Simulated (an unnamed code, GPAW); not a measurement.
## Screening of a field by H/Al(100)

How does H/Al(100) screen a perpendicular field?

Main program and level: GPAW 26.7.0 and the unnamed code; unnamed-code plane waves; slab in vacuum with a dipole correction, relaxation, in the first sound run; inputs show where later runs differ.

## 1. Starting point

The cell holds 5 atoms: 4 Al and 1 H. Cell: a = 2.864 Å, b = 2.864 Å, c = 22.585 Å, α = 90.0°, β = 90.0°, γ = 90.0°. Vacuum lies along c.

## 2. Relaxation

Forces are removed first; all later runs use this geometry. The lowest 2 atoms are held at bulk positions and keep their forces.

input.yaml

```yaml
crystal:
  lattice:
    - [2.8637824638, 0.0, 0.0]
    - [0.0, 2.8637824638, 0.0]
    - [0.0, 0.0, 22.584987745]
  atoms:
    - { symbol: Al, position: [0.5, 0.5, 0.3542175931] }
    - { symbol: Al, position: [0.0, 0.0, 0.4438789214] }
    - { symbol: Al, position: [0.5, 0.5, 0.5335402497] }
    - { symbol: Al, position: [0.0, 0.0, 0.6232015779] }
    - { symbol: H, position: [0.5, 0.0, 0.6457824069] }
kpoints:
  mp_grid: { grid: [11, 11, 1] }
hamiltonian:
  xc: pbe
scf:
  occupations: { method: fermi_dirac, width: 0.1 }
efield:
  axis: 3
  dipole_correction: true
  ramp_width: 0.05
relax:
  f_tol: 0.02
  max_steps: 60
  constraints: [{ sites: [0, 1] }]
output:
  write_potential: true
  write_density: true
  volumetric_format: npy
```

Launch:

```bash
dft run input.yaml --threads 4 --pin off --max-ram 8192MiB --backend cpu --events-out ev --progress --plain --runs-dir out
```

Numbers of over 12 decimals in the logs are rounded to 6 here.

Log:

```text
Engine: dft, x86_64-unknown-linux-gnu
Pseudopotentials: kind: paw
Pseudopotential: Al, paw, valence charge 3, recommended cutoff 420 eV (normal), Al.paw
Pseudopotential: H, paw, valence charge 1, recommended cutoff 420 eV (normal), H.paw
Functional definition: PBE
  parameter kappa = 0.804
  parameter beta = 0.066725
  exchange = pbe_x(kappa = kappa, mu = beta*pi^2/3)
  correlation = pbe_c(beta = beta)
Crystal: 5 atoms, lattice volume = 185.225 Å³
Basis set: ecut = 420 eV, 3631 PW (Γ), exchange–correlation on 40×40×320 points (8 copies of the dense FFT grid, shifted against one another)
Bands: 12, of which v1, the nominal top of the filled ones, is band 7 counted from 1 (6 counted from 0)
Symmetry: 4 space group operations
Space group: Pmm2 (ITA 25), of the structure as read, at distance tolerance 5.7e-5 Å
k-points: 36 of 121
Non-local potential: Al, projectors of the file, l = 0: 2, l = 1: 2, l = 2: 1
Non-local potential: H, projectors of the file, l = 0: 2, l = 1: 1
PAW form: soft (Blöchl's): semilocal exchange-correlation on the pseudo side does not see the compensation charge
PAW one-centre angular grid: Al, 110 points (default); XC on 64 Gauss nodes
PAW one-centre angular grid: H, 110 points (default); XC on 64 Gauss nodes
Initial density: superposition of atomic densities (neutral atoms: chi_scale 0, normalization atom), corrected by the library's trained network
Initial wavefunctions: pseudopotential atomic-orbital guess
Functional: x = pbe(κ = 0.804, μ = 0.219515), c = pbe(β = 0.066725)
SCF iter   1: F=—  HF=-2164.112068 eV  |F-HF|=—  |Δ(HF+E_count)|=         —  Δρ=2.20e-3  dr2=9.83e-2  ethr=1.77e-3  p=0.022 e·Å  D=2.18e-2 V/Å  ΔV_dip=-0.49 eV  dr2_dipole=2.70e-2  V_vac-E_F(+/−)=3.79/4.28 eV  ⟨swp⟩=8.6  Hψ=3756  notcnv=0
efield: sawtooth ramp at fractional position 0.9750 (placed from the atoms, in the widest stretch of the axis that holds none; the zero of the levels goes with the place), width 0.0500; the density the first Hamiltonian is built on has a dipole p = 0.022 e·Å; the dipole correction subtracts the counter field D = 2.18e-2 V/Å, which shifts the + side's vacuum level by -0.49 eV against the − side's; the planar-averaged density in the ramp window peaks in size at 3.6e-5 e/Å³
preconditioner: auto → LDOS  [metal: Δε(μ)=0.060 eV  Ē_g=7.325 eV  σ=0.100 eV  W_gap=0.15  n_scr=12 (ndim 8)  ℏωp=9.8 eV  f_vac=0.507  D(μ)=2.22/eV (n_scr^D=10)  β→1.0]
SCF iter   2: F=—  HF=-2164.108056 eV  |F-HF|=—  |Δ(HF+E_count)|=   4.01e-3  Δρ=6.62e-4  dr2=5.89e-3  ethr=7.57e-4  p=0.040 e·Å  D=3.95e-2 V/Å  ΔV_dip=-0.89 eV  dr2_dipole=1.34e-3  V_vac-E_F(+/−)=3.41/4.30 eV  ⟨swp⟩=1.7  Hψ=787  notcnv=0  defer=4
SCF iter   3: F=—  HF=-2164.108433 eV  |F-HF|=—  |Δ(HF+E_count)|=   3.77e-4  Δρ=2.99e-4  dr2=6.24e-4  ethr=4.53e-5  p=0.044 e·Å  D=4.33e-2 V/Å  ΔV_dip=-0.98 eV  dr2_dipole=4.75e-5  V_vac-E_F(+/−)=3.31/4.29 eV  ⟨swp⟩=2.5  Hψ=658  notcnv=0  defer=3
SCF iter   4: F=—  HF=-2164.108362 eV  |F-HF|=—  |Δ(HF+E_count)|=   7.14e-5  Δρ=7.10e-5  dr2=2.66e-5  ethr=4.80e-6  p=0.045 e·Å  D=4.35e-2 V/Å  ΔV_dip=-0.98 eV  dr2_dipole=2.04e-6  V_vac-E_F(+/−)=3.29/4.27 eV  ⟨swp⟩=2.6  Hψ=727  notcnv=0  defer=4
iter 5 did not close the SCF: its close was put off for the readings that it lacked (scf_convergence_deferred on its scf_iter line)
SCF iter   5: F=-2164.108367 eV  HF=-2164.108367 eV  |F-HF|=4.90e-7  |Δ(HF+E_count)|=   5.00e-6  Δρ=1.42e-5  dr2=7.48e-7  ethr=2.04e-7  p=0.045 e·Å  D=4.37e-2 V/Å  ΔV_dip=-0.99 eV  dr2_dipole=5.05e-10  V_vac-E_F(+/−)=3.29/4.27 eV  ⟨swp⟩=2.4  Hψ=713  notcnv=0  defer=4
SCF iter   6: F=-2164.108368 eV  HF=-2164.108368 eV  |F-HF|=2.30e-8  |Δ(HF+E_count)|=   7.19e-7  Δρ=2.74e-6  dr2=3.76e-8  ethr=5.75e-9  p=0.045 e·Å  D=4.37e-2 V/Å  ΔV_dip=-0.99 eV  dr2_dipole=5.75e-9  V_vac-E_F(+/−)=3.28/4.27 eV  ⟨swp⟩=8.8  Hψ=3135  notcnv=0
SCF 1 converged in 6 iterations: F = -2164.108368 eV  dr2 = 3.76e-8
  greatest PAW one-centre occupation: 0.477 electrons in one spin orbital (limit 2), on the Al atom at site 0 (counted from 0), in its partial waves of l = 0
relax step   1: F+E_penalty+E_count = -2164.10836757 eV  Δ(F+E_penalty+E_count) = +0.000e0 eV  max|allowed force component| = 2.494e0 eV/Å  Δτ_max = 0.0000 Å  (6 SCF iters, dr2 threshold 1.00e-5 eV, accepted)
Initial density: handed on by an earlier stage of this run
Initial wavefunctions: those handed on with the density
iter 1 solved again at ethr=1.06e-3 eV; its pass at ethr=3.10e-3 eV (dr2=1.37e-1 eV) is discarded
SCF iter   1: F=—  HF=-2164.616287 eV  |F-HF|=—  |Δ(HF+E_count)|=         —  Δρ=8.38e-3  dr2=1.19e-1  ethr=1.06e-3  p=0.045 e·Å  D=4.37e-2 V/Å  ΔV_dip=-0.99 eV  dr2_dipole=2.14e-6  V_vac-E_F(+/−)=3.28/4.26 eV  ⟨swp⟩=1.0  Hψ=2629  notcnv=0  defer=4
efield: sawtooth ramp at fractional position 0.9750 (handed on by an earlier solve), width 0.0500; the density the first Hamiltonian is built on has a dipole p = 0.045 e·Å; the dipole correction subtracts the counter field D = 4.37e-2 V/Å, which shifts the + side's vacuum level by -0.99 eV against the − side's; the planar-averaged density in the ramp window peaks in size at 1.0e-6 e/Å³
preconditioner: auto → LDOS  [metal: Δε(μ)=0.032 eV  Ē_g=7.215 eV  σ=0.100 eV  W_gap=0.08  n_scr=12 (ndim 8)  ℏωp=9.8 eV  f_vac=0.513  D(μ)=2.14/eV (n_scr^D=10)  β→1.0]
SCF iter   2: F=—  HF=-2164.587471 eV  |F-HF|=—  |Δ(HF+E_count)|=   2.88e-2  Δρ=1.72e-3  dr2=8.47e-3  ethr=9.12e-4  p=0.034 e·Å  D=3.29e-2 V/Å  ΔV_dip=-0.74 eV  dr2_dipole=5.83e-5  V_vac-E_F(+/−)=3.52/4.27 eV  ⟨swp⟩=2.4  Hψ=855  notcnv=0  defer=4
SCF iter   3: F=—  HF=-2164.588071 eV  |F-HF|=—  |Δ(HF+E_count)|=   5.99e-4  Δρ=3.36e-4  dr2=7.42e-4  ethr=6.52e-5  p=0.036 e·Å  D=3.48e-2 V/Å  ΔV_dip=-0.78 eV  dr2_dipole=8.91e-6  V_vac-E_F(+/−)=3.46/4.25 eV  ⟨swp⟩=2.4  Hψ=848  notcnv=0  defer=3
SCF iter   4: F=-2164.587968 eV  HF=-2164.588004 eV  |F-HF|=3.56e-5  |Δ(HF+E_count)|=   6.70e-5  Δρ=9.12e-5  dr2=5.35e-5  ethr=7.69e-7  p=0.035 e·Å  D=3.42e-2 V/Å  ΔV_dip=-0.77 eV  dr2_dipole=6.39e-6  V_vac-E_F(+/−)=3.48/4.25 eV  ⟨swp⟩=11.3  Hψ=3827  notcnv=0
SCF 2 converged in 4 iterations: F = -2164.587968 eV  dr2 = 5.35e-5
  greatest PAW one-centre occupation: 0.478 electrons in one spin orbital (limit 2), on the Al atom at site 0 (counted from 0), in its partial waves of l = 0
relax step   2: F+E_penalty+E_count = -2164.58796801 eV  Δ(F+E_penalty+E_count) = -4.796e-1 eV  max|allowed force component| = 1.726e0 eV/Å  Δτ_max = 0.1929 Å  (4 SCF iters, dr2 threshold 1.00e-4 eV, accepted)
iter 1 solved again at ethr=9.93e-4 eV; its pass at ethr=3.10e-3 eV (dr2=1.29e-1 eV) is discarded
SCF iter   1: F=—  HF=-2164.913436 eV  |F-HF|=—  |Δ(HF+E_count)|=         —  Δρ=7.58e-3  dr2=1.26e-1  ethr=9.93e-4  p=0.035 e·Å  D=3.42e-2 V/Å  ΔV_dip=-0.77 eV  dr2_dipole=1.48e-2  V_vac-E_F(+/−)=3.50/4.27 eV  ⟨swp⟩=1.1  Hψ=3208  notcnv=0  defer=3
efield: sawtooth ramp at fractional position 0.9750 (handed on by an earlier solve), width 0.0500; the density the first Hamiltonian is built on has a dipole p = 0.035 e·Å; the dipole correction subtracts the counter field D = 3.42e-2 V/Å, which shifts the + side's vacuum level by -0.77 eV against the − side's; the planar-averaged density in the ramp window peaks in size at 1.5e-6 e/Å³
preconditioner: auto → LDOS  [metal: Δε(μ)=0.062 eV  Ē_g=7.203 eV  σ=0.100 eV  W_gap=0.15  n_scr=12 (ndim 8)  ℏωp=9.8 eV  f_vac=0.517  D(μ)=2.14/eV (n_scr^D=10)  β→1.0]
SCF iter   2: F=—  HF=-2164.882076 eV  |F-HF|=—  |Δ(HF+E_count)|=   3.14e-2  Δρ=1.57e-3  dr2=6.51e-3  ethr=9.68e-4  p=0.008 e·Å  D=7.47e-3 V/Å  ΔV_dip=-0.17 eV  dr2_dipole=6.81e-4  V_vac-E_F(+/−)=4.07/4.24 eV  ⟨swp⟩=2.4  Hψ=848  notcnv=0  defer=3
SCF iter   3: F=—  HF=-2164.882756 eV  |F-HF|=—  |Δ(HF+E_count)|=   6.80e-4  Δρ=3.92e-4  dr2=7.45e-4  ethr=5.01e-5  p=0.006 e·Å  D=6.34e-3 V/Å  ΔV_dip=-0.14 eV  dr2_dipole=1.53e-5  V_vac-E_F(+/−)=4.09/4.23 eV  ⟨swp⟩=2.6  Hψ=792  notcnv=0  defer=5
SCF iter   4: F=—  HF=-2164.882769 eV  |F-HF|=—  |Δ(HF+E_count)|=   1.25e-5  Δρ=1.12e-4  dr2=3.99e-5  ethr=7.69e-7  p=0.006 e·Å  D=6.06e-3 V/Å  ΔV_dip=-0.14 eV  dr2_dipole=8.14e-7  V_vac-E_F(+/−)=4.09/4.23 eV  ⟨swp⟩=11.3  Hψ=3872  notcnv=0
SCF iter   5: F=-2164.882788 eV  HF=-2164.882786 eV  |F-HF|=1.93e-6  |Δ(HF+E_count)|=   1.69e-5  Δρ=2.89e-5  dr2=1.85e-6  ethr=3.07e-7  p=0.006 e·Å  D=5.71e-3 V/Å  ΔV_dip=-0.13 eV  dr2_dipole=3.22e-8  V_vac-E_F(+/−)=4.10/4.23 eV  ⟨swp⟩=12.0  Hψ=3398  notcnv=0
SCF 3 converged in 5 iterations: F = -2164.882788 eV  dr2 = 1.85e-6
  Residual-converged pass: ⟨swp⟩=1.0  Hψ=577  notcnv=0  max |occ|·‖R‖ = 7.0e-9 eV (tolerance 1.0e-8 eV)  dr2=1.85e-6  dr2_onsite=1.82e-8  max |Δocc| = 1.1e-10
relax step   3: F+E_penalty+E_count = -2164.88278784 eV  Δ(F+E_penalty+E_count) = -2.948e-1 eV  max|allowed force component| = 1.419e-1 eV/Å  Δτ_max = 0.1949 Å  (5 SCF iters, dr2 threshold 1.00e-4 eV, accepted)
[...]
relax step   4: F+E_penalty+E_count = -2164.90074861 eV  Δ(F+E_penalty+E_count) = -1.796e-2 eV  max|allowed force component| = 6.351e-2 eV/Å  Δτ_max = 0.1897 Å  (6 SCF iters, dr2 threshold 1.26e-6 eV, accepted)
SCF iter   1: F=—  HF=-2164.902181 eV  |F-HF|=—  |Δ(HF+E_count)|=         —  Δρ=1.11e-3  dr2=2.87e-3  ethr=2.61e-4  p=0.003 e·Å  D=3.13e-3 V/Å  ΔV_dip=-0.07 eV  dr2_dipole=2.06e-7  V_vac-E_F(+/−)=4.13/4.20 eV  ⟨swp⟩=2.1  Hψ=1413  notcnv=0  defer=6
efield: sawtooth ramp at fractional position 0.9750 (handed on by an earlier solve), width 0.0500; the density the first Hamiltonian is built on has a dipole p = 0.003 e·Å; the dipole correction subtracts the counter field D = 3.13e-3 V/Å, which shifts the + side's vacuum level by -0.07 eV against the − side's; the planar-averaged density in the ramp window peaks in size at 1.8e-6 e/Å³
preconditioner: auto → LDOS  [metal: Δε(μ)=0.014 eV  Ē_g=7.173 eV  σ=0.100 eV  W_gap=0.03  n_scr=12 (ndim 8)  ℏωp=9.8 eV  f_vac=0.510  D(μ)=2.09/eV (n_scr^D=10)  β→1.0]
SCF iter   2: F=—  HF=-2164.901622 eV  |F-HF|=—  |Δ(HF+E_count)|=   5.59e-4  Δρ=1.88e-4  dr2=1.35e-4  ethr=2.21e-5  p=0.005 e·Å  D=4.50e-3 V/Å  ΔV_dip=-0.10 eV  dr2_dipole=3.51e-6  V_vac-E_F(+/−)=4.10/4.20 eV  ⟨swp⟩=2.4  Hψ=958  notcnv=0  defer=6
SCF iter   3: F=—  HF=-2164.901645 eV  |F-HF|=—  |Δ(HF+E_count)|=   2.24e-5  Δρ=4.07e-5  dr2=9.38e-6  ethr=1.04e-6  p=0.004 e·Å  D=3.97e-3 V/Å  ΔV_dip=-0.09 eV  dr2_dipole=9.77e-10  V_vac-E_F(+/−)=4.11/4.20 eV  ⟨swp⟩=2.4  Hψ=693  notcnv=0  defer=6
SCF iter   4: F=—  HF=-2164.901846 eV  |F-HF|=—  |Δ(HF+E_count)|=   2.01e-4  Δρ=1.08e-5  dr2=5.04e-7  ethr=7.22e-8  p=0.004 e·Å  D=3.96e-3 V/Å  ΔV_dip=-0.09 eV  dr2_dipole=7.05e-9  V_vac-E_F(+/−)=4.11/4.20 eV  ⟨swp⟩=2.3  Hψ=684  notcnv=0  defer=6
SCF iter   5: F=-2164.901846 eV  HF=-2164.901846 eV  |F-HF|=1.28e-8  |Δ(HF+E_count)|=   3.01e-7  Δρ=2.84e-6  dr2=4.11e-8  ethr=7.69e-10  p=0.004 e·Å  D=3.97e-3 V/Å  ΔV_dip=-0.09 eV  dr2_dipole=2.79e-9  V_vac-E_F(+/−)=4.11/4.20 eV  ⟨swp⟩=10.3  Hψ=2880  notcnv=0
SCF 5 converged in 5 iterations: F = -2164.901846 eV  dr2 = 4.11e-8
relax step   5: F+E_penalty+E_count = -2164.90184625 eV  Δ(F+E_penalty+E_count) = -1.098e-3 eV  max|allowed force component| = 4.930e-3 eV/Å  Δτ_max = 0.0312 Å  (5 SCF iters, accepted)
NSCF: frozen V_eff on 36 k-points
the band table was solved once a step of the walk had ended and its energy, with any forces and stress, was formed, with the checks that follow a solve (5046 applications of the Hamiltonian). They found nothing against the state; the energy, forces and stress were not computed again (output.eigenvalues in the input reference)
WARN: The input density's exchange-correlation potential varies sharply where the density is thin. Do not read a vacuum level from v_tot or v_xc, or from such a field of the output density. On a cell that repeats whose density bears no net charge and no dipole along the vacuum's axis use v_es (v_loc + v_h of the components); under efield.dipole_correction with no amplitude use v_es + v_field, which holds any external [...]
SCF converged after 5 iterations
Free energy (F): -2164.901846 eV
Harris-Foulkes:  -2164.901846 eV  (|F-HF|=1.28e-8)
Internal energy: -2164.835332 eV  (E = F + TS)
E sigma→0 (E₀):  -2164.868589 eV
Entropy (-TS):   -0.066514 eV (-13.303 meV/atom)
Fermi energy:    0.331306 eV
Dipole field:    D = 0.004043 V/Å  (p = 0.004138 e·Å, saw-weighted, corrected)
Work function:   Φ+ = 4.1108 eV   Φ− = 4.2021 eV
Levels:          The Fermi level and band energies are counted from a zero that moves with the ramp; work functions are not
--- Per-component energies (eV) ---
  E_band       = -52.891509
  E_kinetic    = 101.402479
  E_local      = -2650.299879  (includes V_loc(G=0)·N_el)
  E_nonlocal   = 42.948682
  E_hartree    = 1296.394552
  E_xc         = -165.782195
  E_vxc        = -124.558559  (∫ρ·V_xc dr)
  E_paw        = -1869.726571  (= ΣΔE_a)
  E_vpaw       = -15.164009  (= ΣTr[D̂ρ^β])
  E_aug_tail   = -0.001171  (compensation charges beyond the density's cutoff)
  E_efield     = 0.000008  (sawtooth field / dipole correction)
  E_vefield    = -0.002714  (∫n·V_field dr)
  E_ewald      = 1080.228761
  E_smearing   = -0.066514  (= −TS)
  E_closure    = 0.000000  (closes the sum)
  Σ components = -2164.901846   (vs F -2164.901846, Δ=0.00e0)
--- Forces (eV/Å), atoms counted from 1 ---
  atom   1  Al     0.00000000     0.00000000    -0.02475827
  atom   2  Al     0.00000000     0.00000000     0.02465862
  atom   3  Al     0.00000000     0.00000000     0.00492953
  atom   4  Al     0.00000000     0.00000000    -0.00023442
  atom   5  H      0.00000000     0.00000000    -0.00460389
  max |Σ_I F_I| component: 8.43e-6 eV/Å
--- Band table (eV; the first three rows and the last of 36) ---
  k-point 0: bands = [... 3 lower, -5.1757, -2.4575, 1.1349, 3.5047, 4.2966, 4.7292, 5.3834, 6.1490, ... 1 higher]
  k-point 1: bands = [... 3 lower, -5.0458, -2.3280, 1.2389, 3.5635, 3.6488, 4.3099, 4.7557, 4.9292, ... 1 higher]
  k-point 2: bands = [... 3 lower, -4.6640, -1.9510, 0.9428, 1.7611, 2.3341, 4.0359, 4.1136, 5.0821, ... 1 higher]
  k-point 35: bands = [... 3 lower, -1.5971, -0.8253, -0.5970, 0.1268, 0.4430, 0.6036, 1.4311, 1.7994, ... 1 higher]
--- Relaxed structure (5 steps of the walk, 5 accepted, 0 SCFs on fresh bases) ---
  F+E_penalty+E_count = -2164.90184625 eV   max|allowed force component| = 4.930e-3 eV/Å
  atoms:
    - { symbol: Al, position: [0.5, 0.5, 0.354218] }
    - { symbol: Al, position: [0.0, 0.0, 0.4438789214] }
    - { symbol: Al, position: [0.5, 0.5, 0.533231] }
    - { symbol: Al, position: [0.0, 0.0, 0.621983] }
    - { symbol: H, position: [0.5, 0.0, 0.669972] }
```

It took 5.9 s on 4 threads of AMD EPYC 9R14 (Zen 4), shared host; peak memory 0.51 GiB; 22 s of CPU time.

The steps of the relaxation:

| step | energy less that of the first step (eV) | largest force component (eV/Å) |
| --- | --- | --- |
| 1 | 0.0000 | 2.4941 |
| 2 | -0.4796 | 1.7258 |
| 3 | -0.7744 | 0.1419 |
| 4 | -0.7924 | 0.0635 |
| 5 | -0.7935 | 0.0049 |

Forces are held to the 4 operations that the run works with; a distortion that breaks them can't arise in this run.

The atoms that moved most (Å):

| atom | dx | dy | dz | length |
| --- | --- | --- | --- | --- |
| H5 | 0.000 | 0.000 | 0.546 | 0.546 |
| Al4 | 0.000 | 0.000 | -0.028 | 0.028 |
| Al3 | 0.000 | 0.000 | -0.007 | 0.007 |

Final coordinates:

```cif
data_structure
_symmetry_space_group_name_H-M 'P 1'
_symmetry_Int_Tables_number 1
_cell_length_a 2.8638
_cell_length_b 2.8638
_cell_length_c 22.5850
_cell_angle_alpha 90.000
_cell_angle_beta 90.000
_cell_angle_gamma 90.000
_cell_volume 185.23
loop_
_atom_site_label
_atom_site_type_symbol
_atom_site_fract_x
_atom_site_fract_y
_atom_site_fract_z
_atom_site_occupancy
Al1 Al 0.50000 0.50000 0.35422 1
Al2 Al 0.00000 0.00000 0.44388 1
Al3 Al 0.50000 0.50000 0.53323 1
Al4 Al 0.00000 0.00000 0.62198 1
H5 H 0.50000 0.00000 0.66997 1
```

This step gave:

* free energy: -2164.9018 eV
* smearing term TS: 0.06651 eV
* symmetry operations: 4
* upper work function: 4.111 eV
* lower work function: 4.202 eV
* dipole along the normal: 0.004138 e·Å
* dipole field: 0.004043 V/Å
* vacuum level above: 4.442 eV
* vacuum level below: 4.533 eV

The electrostatic potential energy of an electron (with the applied field's), less the Fermi level, planar mean oscillates, so the rows of the table below give means over windows of 1 Å about each position, cut where the curve ends. Its maxima inside the range that stand out by 2 % of the span (Å: eV): 9.0: -2.06, 11.0: -2.12, 13.0: -2.28. Its minima: 8.0: -5.88, 10.0: -6.09, 12.0: -6.14, 14.0: -6.26.

Electrostatic potential energy of an electron (with the applied field's), less the Fermi level, planar mean against z; means over each step:

| z (Å) | electrostatic potential energy of an electron (with the applied field's), less the Fermi level, planar mean (eV) |
| --- | --- |
| 0 | 4.18 |
| 1 | 4.20 |
| 2 | 4.20 |
| 3 | 4.20 |
| 4 | 4.20 |
| 5 | 4.17 |
| 6 | 3.80 |
| 7 | -0.0798 |
| 8 | -5.60 |
| 9 | -3.40 |
| 10 | -5.83 |
| 11 | -3.49 |
| 12 | -5.86 |
| 13 | -3.60 |
| 14 | -5.97 |
| 15 | -2.40 |
| 16 | 3.33 |
| 17 | 4.07 |
| 18 | 4.11 |
| 19 | 4.11 |
| 20 | 4.11 |
| 21 | 4.11 |
| 22 | 4.12 |

Table of valence density, planar mean by z:

| z (Å) | valence density, planar mean (e/Å³) |
| --- | --- |
| 3.5 | 1.5e-5 |
| 4.0 | 6.2e-5 |
| 4.5 | 2.3e-4 |
| 5.0 | 8.8e-4 |
| 5.5 | 0.00318 |
| 6.0 | 0.0113 |
| 6.5 | 0.0359 |
| 7.0 | 0.0916 |
| 7.5 | 0.145 |
| 8.0 | 0.162 |
| 8.5 | 0.180 |
| 9.0 | 0.194 |
| 9.5 | 0.184 |
| 10.0 | 0.164 |
| 10.5 | 0.178 |
| 11.0 | 0.199 |
| 11.5 | 0.186 |
| 12.0 | 0.162 |
| 12.5 | 0.179 |
| 13.0 | 0.204 |
| 13.5 | 0.187 |
| 14.0 | 0.158 |
| 14.5 | 0.182 |
| 15.0 | 0.221 |
| 15.5 | 0.108 |
| 16.0 | 0.0272 |
| 16.5 | 0.00595 |
| 17.0 | 0.00132 |
| 17.5 | 2.8e-4 |
| 18.0 | 6.5e-5 |
| 18.5 | 1.8e-5 |

The relaxation lowered the energy of the cell by 0.793 eV.

(Part 1 of 3 ends here.)

[Logs are printed without paths, hosts, clocks, repeated set-up lines and the standing remarks that a program may print on its own settings, such as how far it seeks lower states.]

[Hosts, paths, dates, database ids (printed as entryN), source tags and the programs' standing remarks are cut or masked in the printed files.]
